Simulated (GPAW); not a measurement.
# KZnF3 (Pm-3m): the Zn K absorption edge

Aim: the near-edge shape at the Zn K edge of KZnF3 (Pm-3m), and what the core hole does to it.

Program: GPAW 26.7.0. Level of theory: X-ray absorption from dipole matrix elements to empty bands, plane-wave PAW PBE. Results are calculated unless marked as measured.

### 1. Starting point

Symmetry: Pm-3m, No. 221, cubic system. The conventional cell has a = 4.050 Å, b = 4.050 Å, c = 4.050 Å, α = 90.00°, β = 90.00°, γ = 90.00°. Nearest to Zn lie 6 F at 2.02 Å. Nearest to K lie 12 F at 2.86 Å. Nearest to F lie 2 Zn at 2.02 Å and 4 K at 2.86 Å. Farther neighbours and most contacts between anions are not listed.

Structure file:

```
Zn K F
1.0
     4.05000    0.00000    0.00000
     0.00000    4.05000    0.00000
     0.00000    0.00000    4.05000
Zn K F
1 1 3
Direct
  0.50000 0.50000 0.50000
  0.00000 0.00000 0.00000
  0.50000 0.00000 0.50000
  0.00000 0.50000 0.50000
  0.50000 0.50000 0.00000
```

### 2. The field without a hole

A plain self-consistent run shows whether there is a gap, which decides the set-up of the core-hole run.

The input, scf.py:

```python
import numpy as np
from ase import Atoms
from ase.parallel import parprint, paropen
from gpaw import GPAW, PW, FermiDirac, Mixer, MixerDif, setup_paths
from gpaw.test import gen
setup_paths.insert(0, '.')
gen('Zn', name='nch1s', xcname='PBE', corehole=(1, 0, 0), write_xml=True)
from gpaw.mpi import world
world.barrier()

atoms = Atoms('ZnKF3',
    cell=[[4.05, 0, 0],
     [0, 4.05, 0],
     [0, 0, 4.05]],
    scaled_positions=[[0.5, 0.5, 0.5],
     [0, 0, 0],
     [0.5, 0, 0.5],
     [0, 0.5, 0.5],
     [0.5, 0.5, 0]],
    pbc=True)
atoms.calc = calc = GPAW(legacy_gpaw=True, mode=PW(500, force_complex_dtype=True), xc='PBE', setups={0: 'nch1s'},
    kpts={'size': (6, 6, 6), 'gamma': True}, occupations=FermiDirac(0.05),
    charge=0, mixer=Mixer(0.1, 5, 50), maxiter=150,
    convergence={'density': 0.0001, 'eigenstates': 1e-6}, txt='scf.txt')
energy = atoms.get_potential_energy() + calc.get_reference_energy()
ef = calc.get_fermi_level()
out = dict(energy=energy, fermi=ef, forces=atoms.get_forces().tolist())
parprint(f'all-electron energy {energy:.4f} eV, Fermi level {ef:.4f} eV')
ev = np.array([[calc.get_eigenvalues(k, s) for k in range(len(calc.get_ibz_k_points()))] for s in range(calc.get_number_of_spins())])
out['homo'], out['lumo'], out['counts'] = ev[ev < ef].max(), ev[ev > ef].min(), sorted(set((ev < ef).sum((0, 2)).tolist()))
out['filled'] = (ev[:, 0] < ef).sum(1).tolist()
import json
with paropen('out.json', 'w') as f:
    json.dump(out, f)
```

On the command line:

```
$ OMP_NUM_THREADS=1 mpirun -n 2 gpaw python scf.py
```

Numbers of over 12 decimals in the logs are rounded to 6 here.

The log of the run:

```text
Input parameters:
  convergence: {density: 0.0001,
                eigenstates: 1e-06}
  kpts: {gamma: True,
         size: (6, 6, 6)}
  maxiter: 150
  mixer: {backend: pulay,
          beta: 0.1,
          method: separate,
          nmaxold: 5,
          weight: 50}
  mode: {ecut: 500.0,
         force_complex_dtype: True,
         name: pw}
  occupations: {fixmagmom: False,
                name: fermi-dirac,
                width: 0.05}
  setups: {0: nch1s}
  xc: PBE

Initialize ...

[... PAW data sets ...]

Reference energy: -73385.822939  # eV

Spin-paired calculation

[... convergence settings ...]
Symmetries present (total): 48
  [... symmetry matrices ...]

216 k-points: 6 x 6 x 6 Monkhorst-Pack grid + [1/12,1/12,1/12]
20 k-points in the irreducible part of the Brillouin zone
       k-points in crystal coordinates                weights
   0:     0.00000000    0.00000000    0.00000000          1/216
   1:     0.16666667    0.00000000    0.00000000          6/216
   2:     0.16666667    0.16666667    0.00000000         12/216
   3:     0.16666667    0.16666667    0.16666667          8/216
   4:     0.33333333    0.00000000    0.00000000          6/216
   5:     0.33333333    0.16666667    0.00000000         24/216
   6:     0.33333333    0.16666667    0.16666667         24/216
   7:     0.33333333    0.33333333    0.00000000         12/216
   8:     0.33333333    0.33333333    0.16666667         24/216
   9:     0.33333333    0.33333333    0.33333333          8/216
          ...
  19:     0.50000000    0.50000000    0.50000000          1/216

Wave functions: Plane wave expansion
  Cutoff energy: 500.000 eV
  Number of coefficients (min, max): 1640, 1743
  Pulay-stress correction: 0.000000 eV/Ang^3 (de/decut=0.000000)
  Using FFTW library
  Wavefunction extrapolation:
    Improved wavefunction reuse through dual PAW basis

Occupation numbers: Fermi-Dirac:
  width: 0.0500  # eV

Eigensolver
   Davidson(niter=2)

Densities:
  Coarse grid: 21*21*21 grid
  Fine grid: 42*42*42 grid
  Total Charge: 0.000000

Density mixing:
  Method: separate
  Backend: pulay
  Linear mixing parameter: 0.1
  old densities: 5
  Width of damping distribution: 1.1
  Damping of long wavelength oscillations: 50

[... Hamiltonian set-up ...]
Number of atoms: 5
Number of atomic orbitals: 26
Number of bands in calculation: 26
Number of valence electrons: 42
Bands to converge: occupied

... initialized

Initializing position-dependent things.

Density initialized from atomic densities
Creating initial wave functions:
  26 bands from LCAO basis set

Positions:
   0 Zn     2.025000    2.025000    2.025000    ( 0.0000,  0.0000,  0.0000)
   1 K      0.000000    0.000000    0.000000    ( 0.0000,  0.0000,  0.0000)
   2 F      2.025000    0.000000    2.025000    ( 0.0000,  0.0000,  0.0000)
   3 F      0.000000    2.025000    2.025000    ( 0.0000,  0.0000,  0.0000)
   4 F      2.025000    2.025000    0.000000    ( 0.0000,  0.0000,  0.0000)

Unit cell:
           periodic     x           y           z      points  spacing
  1. axis:    yes    4.050000    0.000000    0.000000    21     0.1929
  2. axis:    yes    0.000000    4.050000    0.000000    21     0.1929
  3. axis:    yes    0.000000    0.000000    4.050000    21     0.1929

  Lengths:   4.050000   4.050000   4.050000
  Angles:   90.000000  90.000000  90.000000

Effective grid spacing dv^(1/3) = 0.1929

iter:   1   -21.434201
iter:   2   -20.800775   -0.64  -1.20
iter:   3   -20.087241   -0.54  -1.30
iter:   4   -20.454875   -0.42  -1.53
iter:   5   -20.100407   -1.21  -1.69
iter:   6   -20.097619   -2.49  -2.50
iter:   7   -20.100979c  -3.20  -2.63
iter:   8   -20.096750c  -2.77  -2.58
iter:   9   -20.095623c  -3.99  -3.00
iter:  10   -20.095701c  -4.23  -3.61
iter:  11   -20.095626c  -4.62  -3.57
iter:  12   -20.095627c  -5.02  -4.31c
iter:  13   -20.095628c  -5.21  -4.39c
iter:  14   -20.095629c  -5.38  -4.45c
iter:  15   -20.095629c  -5.52  -4.51c
iter:  16   -20.095629c  -5.72  -4.53c
iter:  17   -20.095629c  -5.87  -4.74c
iter:  18   -20.095629c  -6.02c -4.93c

Converged after 18 iterations.

Dipole moment: (-0.000000, -0.000000, -0.000000) |e|*Ang

Energy contributions relative to reference atoms: (reference = -73385.822939)

Kinetic:        +40.456697
Potential:      -34.807337
External:        +0.000000
XC:             -25.783283
Entropy (-ST):   -0.000000
Local:           +0.038293
SIC:             +0.000000
--------------------------
Free energy:    -20.095629
Extrapolated:   -20.095629

Showing only first 2 kpts
 Kpt  Band  Eigenvalues  Occupancy
  0    19     -0.05987    2.00000
  0    20     -0.05981    2.00000
  0    21      5.60396    0.00000
  0    22     11.21695    0.00000

  1    19     -0.03969    2.00000
  1    20     -0.03964    2.00000
  1    21      6.14232    0.00000
  1    22     10.68009    0.00000

Fermi level: 3.51843

Gap: 3.804 eV
Transition (v -> c):
  (s=0, k=19, n=20, [0.50, 0.50, 0.50]) -> (s=0, k=0, n=21, [0.00, 0.00, 0.00])
Direct/indirect transitions are different
Direct gap: 5.664 eV
Transition at: (s=0, k=0, n=20, [0.00, 0.00, 0.00])

Forces in eV/Ang:
  0 Zn    0.00000    0.00000    0.00000
  1 K     0.00000    0.00000    0.00000
  2 F    -0.00000   -0.00000    0.00000
  3 F    -0.00000    0.00000    0.00000
  4 F     0.00000    0.00000    0.00000
Scalar-relativistic atomic PBE calculation for Zn (Zinc, Z=30)
Core hole in 1s state (1s occupation: 2.0)
600 radial gridpoints.
|------------------------------------------------|
|------------------------------------------------|
[... the atom generator's iteration count ...]

Energy contributions:
-------------------------
Kinetic:    +1823.613160
XC:           -71.504391
Potential:  -3547.729445
-------------------------
Total:      -1795.620676

state      eigenvalue         ekin         rmax
-----------------------------------------------
1s^2.0 :  -349.886846   450.954911        0.033
2s^2.0 :   -42.553114    85.456797        0.189
2p^6.0 :   -36.898923    83.258415        0.152
3s^2.0 :    -4.747216    18.925213        0.588
3p^6.0 :    -3.065290    16.692437        0.592
3d^10.0:    -0.372700    11.038803        0.566
4s^2.0 :    -0.219651     1.423087        2.092
4p^0.0 :    -0.041035     0.518678        3.084
-----------------------------------------------
(units: Bohr and Hartree)

Generating PAW setup
Kinetic energy of the core from tauc = 1727.898395
Cutoffs:
rc(s)=2.430
rc(p)=2.400
rc(d)=2.230
rc(vbar)=2.260
rc(comp)=2.200
rc(nct)=2.430

Kinetic energy of the core states: 1710.378955
Charge: 0.0
Core electrons: 18.0
Valence electrons: 12.0
Pseudo-core charge: 0.104275
Shape function alpha=2.066
Pseudo-electron charge 3.892839
state    eigenvalue         norm
--------------------------------
4s(2) :    -0.219651     1.125459
*s    :     0.780349
4p(0) :    -0.041035     1.007410
*p    :     0.958965
3d(10):    -0.372700     0.153765
*d    :     0.627300
--------------------------------

Diagonalizing with gridspacing h=0.050

state   all-electron     PAW
-------------------------------
4s:      -0.219651    -0.219820
4p:      -0.041035    -0.041071
3d:      -0.372700    -0.373322
*f:                    0.071886
-------------------------------
all-electron energy -73405.9186 eV, Fermi level 3.5184 eV
```

Elapsed: 13 s, on 2 MPI ranks of Arm Neoverse V2, shared host; peak memory 0.19 GiB.

The mesh shows a gap of 3.80 eV, so the hole is first treated in a charged cell, without the excited electron.

### 3. Spectrum without a core hole, Zn atom 1

This cheap baseline ignores the attraction of the hole: it shows the absorber's empty states as they are in the ground state. The data set with a hole of occupation 0 only carries the core orbital.

The absorber has 6 F at 2.02 Å (octahedral, site symmetry m-3m).

The input, xas.py:

```python
import numpy as np
from ase import Atoms
from ase.parallel import parprint, paropen
from gpaw import GPAW, PW, FermiDirac, Mixer, MixerDif, setup_paths
from gpaw.test import gen
setup_paths.insert(0, '.')
gen('Zn', name='nch1s', xcname='PBE', corehole=(1, 0, 0), write_xml=True)
from gpaw.mpi import world
world.barrier()

atoms = Atoms('ZnKF3',
    cell=[[4.05, 0, 0],
     [0, 4.05, 0],
     [0, 0, 4.05]],
    scaled_positions=[[0.5, 0.5, 0.5],
     [0, 0, 0],
     [0.5, 0, 0.5],
     [0, 0.5, 0.5],
     [0.5, 0.5, 0]],
    pbc=True)
atoms.calc = calc = GPAW(legacy_gpaw=True, mode=PW(500, force_complex_dtype=True), xc='PBE', setups={0: 'nch1s'},
    kpts={'size': (6, 6, 6), 'gamma': True}, occupations=FermiDirac(0.02),
    charge=0, mixer=Mixer(0.1, 5, 50), maxiter=150,
    convergence={'density': 0.0001, 'eigenstates': 1e-6}, txt='scf.txt')
energy = atoms.get_potential_energy() + calc.get_reference_energy()
ef = calc.get_fermi_level()
out = dict(energy=energy, fermi=ef, forces=atoms.get_forces().tolist())
parprint(f'all-electron energy {energy:.4f} eV, Fermi level {ef:.4f} eV')
ev = np.array([[calc.get_eigenvalues(k, s) for k in range(len(calc.get_ibz_k_points()))] for s in range(calc.get_number_of_spins())])
out['homo'], out['lumo'], out['counts'] = ev[ev < ef].max(), ev[ev > ef].min(), sorted(set((ev < ef).sum((0, 2)).tolist()))
out['filled'] = (ev[:, 0] < ef).sum(1).tolist()

from ase.units import Ha
from gpaw.xas import dipole_matrix_elements
nb = int(calc.get_number_of_electrons() / 2) + 43
top, nb = nb, nb + 8 + nb // 12
nscf = calc.fixed_density(kpts={'size': (5, 5, 5), 'gamma': True}, nbands=nb,
    convergence={'bands': top, 'eigenstates': 1e-5}, maxiter=60, txt='nscf.txt')
cell = atoms.cell.array
ops = [cell.T @ U.T @ np.linalg.inv(cell.T) for U in nscf.wfs.kd.symmetry.op_scc]
filled = [21]  # bands filled in the ground state, by spin
E = np.arange(-25, 34, 0.1)
fwhm = np.interp(E, [4, 25], [1.67, 3.5])
Y, X, zero, highest = 0, 0, 1e9, 1e9
for spin in range(nscf.get_number_of_spins()):
    wfs = nscf.wfs
    A = dipole_matrix_elements(wfs.setups[0])
    eps = np.zeros((wfs.kd.nibzkpts, nb))
    d = np.zeros((3, A.shape[1], wfs.kd.nibzkpts, nb), complex)
    for kpt in wfs.kpt_u:
        if kpt.s == spin and 0 in kpt.P_ani:
            eps[kpt.k] = kpt.eps_n * Ha
            d[:, :, kpt.k] = (kpt.weight * wfs.nspins / 2) ** 0.5 * np.inner(A, kpt.P_ani[0])
    world.sum(eps)
    world.sum(d)
    T = np.einsum('amkn,bmkn->abkn', d, d.conj()).real
    T = sum(np.einsum('ai,ijkn,bj->abkn', R, T, R) for R in ops) / len(ops)
    empty = np.ones_like(eps, bool) & (np.arange(nb) >= filled[spin])
    zero, highest = min(zero, eps[empty].min()), min(highest, eps[:, top - 1].min())
    lines = [(eps, T, empty)] if spin == 0 else lines + [(eps, T, empty)]
for eps, T, empty in lines:
    f = np.einsum('aakn->akn', T).reshape(3, -1)
    x = eps.ravel() - zero
    w = np.interp(x, E, fwhm) / 2.35482
    g = np.exp(-0.5 * ((E[:, None] - x) / w) ** 2) / (w * (2 * np.pi) ** 0.5)
    Y = Y + (f * empty.ravel()) @ g.T
    X = X + (f * ~empty.ravel()) @ g.T
out.update(E=E.round(2).tolist(), xas=Y.tolist(), xes=X.tolist(), zero=zero, valid=highest - zero, nk=len(eps), nb=nb)
for i in range(0, len(E), 10):
    parprint(f'{E[i]:7.2f}', *(f'{v:10.3e}' for v in Y[:, i]))
import json
with paropen('out.json', 'w') as f:
    json.dump(out, f)
```

On the command line:

```
$ OMP_NUM_THREADS=1 mpirun -n 2 gpaw python xas.py
```

The log of the run:

```text
Input parameters:
  convergence: {density: 0.0001,
                eigenstates: 1e-06}
  kpts: {gamma: True,
         size: (6, 6, 6)}
  maxiter: 150
  mixer: {backend: pulay,
          beta: 0.1,
          method: separate,
          nmaxold: 5,
          weight: 50}
  mode: {ecut: 500.0,
         force_complex_dtype: True,
         name: pw}
  occupations: {fixmagmom: False,
                name: fermi-dirac,
[...]
*d    :     0.627300
--------------------------------

Diagonalizing with gridspacing h=0.050

state   all-electron     PAW
-------------------------------
4s:      -0.219651    -0.219820
4p:      -0.041035    -0.041071
3d:      -0.372700    -0.373322
*f:                    0.071886
-------------------------------
all-electron energy -73405.9186 eV, Fermi level 3.5184 eV
[...]
32.00  1.172e-07  1.172e-07  1.172e-07
  33.00  1.239e-07  1.239e-07  1.239e-07
[key lines of the parts left out:]
Converged after 18 iterations.
Dipole moment: (-0.000000, -0.000000, -0.000000) |e|*Ang
Free energy:    -20.095629
Fermi level: 3.51843
```

The job ended after 21 s (2 MPI ranks; peak memory 0.22 GiB).

The Zn K spectrum, Zn atom 1, no core hole (energy from the lowest empty level; intensity scaled to a mean of 1 over the first 20 eV):

```tsv
E (eV)	intensity
-2.0	0.00
-1.5	0.00
-1.0	0.00
-0.5	0.00
0.0	0.01
0.5	0.01
1.0	0.03
1.5	0.05
2.0	0.07
2.5	0.11
3.0	0.16
3.5	0.21
4.0	0.29
4.5	0.41
5.0	0.57
5.5	0.69
6.0	0.70
6.5	0.65
7.0	0.60
7.5	0.61
8.0	0.77
8.5	1.14
9.0	1.64
9.5	2.20
10.0	2.71
10.5	3.05
11.0	3.12
11.5	2.85
12.0	2.38
12.5	1.87
13.0	1.44
13.5	1.11
14.0	0.84
14.5	0.63
15.0	0.49
15.5	0.47
16.0	0.54
16.5	0.69
17.0	0.87
17.5	1.03
18.0	1.13
18.5	1.14
19.0	1.08
19.5	0.98
20.0	0.86
20.5	0.78
21.0	0.74
21.5	0.77
22.0	0.86
22.5	0.98
23.0	1.09
23.5	1.16
24.0	1.17
24.5	1.12
25.0	1.04
25.5	0.93
26.0	0.83
26.5	0.73
27.0	0.65
27.5	0.57
28.0	0.50
28.5	0.45
29.0	0.41
29.5	0.41
30.0	0.43
30.5	0.47
31.0	0.53
31.5	0.60
32.0	0.65
```

Main maxima below 30 eV (height): 5.8 eV (0.71), 10.8 eV (3.14), 18.4 eV (1.15) and 23.8 eV (1.17). A K edge sees empty p states on the absorber.

The same matrix elements for filled bands give the Zn K emission of Zn atom 1 (ground-state approximation; energy from the lowest empty level, largest value 1):

```tsv
E (eV)	emission
-24.00	0.06
-23.25	0.01
-22.50	0.00
-21.75	0.00
-21.00	0.00
-20.25	0.00
-19.50	0.00
-18.75	0.00
-18.00	0.00
-17.25	0.00
-16.50	0.00
-15.75	0.00
-15.00	0.00
-14.25	0.00
-13.50	0.00
-12.75	0.00
-12.00	0.00
-11.25	0.00
-10.50	0.04
-9.75	0.21
-9.00	0.64
-8.25	0.99
-7.50	0.80
-6.75	0.46
-6.00	0.36
-5.25	0.32
-4.50	0.22
-3.75	0.09
-3.00	0.02
-2.25	0.00
-1.50	0.00
-0.75	0.00
0.00	0.00
0.75	0.00
1.50	0.00
2.25	0.00
3.00	0.00
```

Emission maxima: -8.2 eV (1.00).

### 4. Reference energy of the supercell

The photon energy needs a difference of total energies, so the cell and mesh of the coming hole run are first run without a hole.

Edit scf.py of step 2 so:

```diff
@@ -10,9 +10,14 @@
 
-atoms = Atoms('ZnKF3',
-    cell=[[4.05, 0, 0],
-     [0, 4.05, 0],
-     [0, 0, 4.05]],
-    scaled_positions=[[0.5, 0.5, 0.5],
+atoms = Atoms('Zn2K2F6',
+    cell=[[4.05, 0, 4.05],
+     [0, 4.05, 4.05],
+     [-4.05, 0, 4.05]],
+    scaled_positions=[[0.25, 0.5, 0.75],
+     [0.75, 0.5, 0.25],
      [0, 0, 0],
      [0.5, 0, 0.5],
+     [0.5, 0, 0],
+     [0, 0, 0.5],
+     [0, 0.5, 0],
+     [0.5, 0.5, 0.5],
      [0, 0.5, 0.5],
@@ -21,3 +26,3 @@
 atoms.calc = calc = GPAW(legacy_gpaw=True, mode=PW(500, force_complex_dtype=True), xc='PBE', setups={0: 'nch1s'},
-    kpts={'size': (6, 6, 6), 'gamma': True}, occupations=FermiDirac(0.05),
+    kpts={'size': (5, 5, 5), 'gamma': True}, occupations=FermiDirac(0.02),
     charge=0, mixer=Mixer(0.1, 5, 50), maxiter=150,
```

On the command line:

```
$ OMP_NUM_THREADS=1 mpirun -n 2 gpaw python scf.py
```

The log of the run:

```text
Input parameters:
  convergence: {density: 0.0001,
                eigenstates: 1e-06}
  kpts: {gamma: True,
         size: (5, 5, 5)}
  maxiter: 150
  mixer: {backend: pulay,
          beta: 0.1,
          method: separate,
          nmaxold: 5,
          weight: 50}
  mode: {ecut: 500.0,
         force_complex_dtype: True,
         name: pw}
  occupations: {fixmagmom: False,
                name: fermi-dirac,
[...]
*s    :     0.780349
4p(0) :    -0.041035     1.007410
*p    :     0.958965
3d(10):    -0.372700     0.153765
*d    :     0.627300
--------------------------------

Diagonalizing with gridspacing h=0.050

state   all-electron     PAW
-------------------------------
4s:      -0.219651    -0.219820
4p:      -0.041035    -0.041071
3d:      -0.372700    -0.373322
*f:                    0.071886
-------------------------------
all-electron energy -146811.8430 eV, Fermi level 3.5196 eV
[key lines of the parts left out:]
Converged after 17 iterations.
Dipole moment: (0.000000, -0.000000, -0.000000) |e|*Ang
Free energy:    -40.197791
Fermi level: 3.51961
```

It took 27 s on 2 MPI ranks; peak memory 0.26 GiB.

Reference energy: -146811.843 eV with the cores included.

(Continued in part 2 of 2.)

[Banner, clock and machine lines of the logs are left out without a mark of their own.]

[Logs are printed without paths, hosts, clocks, repeated set-up lines and the standing remarks that a program may print on its own settings, such as how far it seeks lower states.]

[Hosts, paths, dates, database ids (printed as entryN), source tags and the programs' standing remarks are cut or masked in the printed files.]

[Lists of maxima count a maximum above −3 eV only where it reaches 4 % of the highest in the window and stands out from its surroundings by 2 % of it (1.5 % where it reaches 55 %); shoulders and weaker maxima are passed over, and of the rest the first, up to two pre-edge ones and the few strongest are named.]
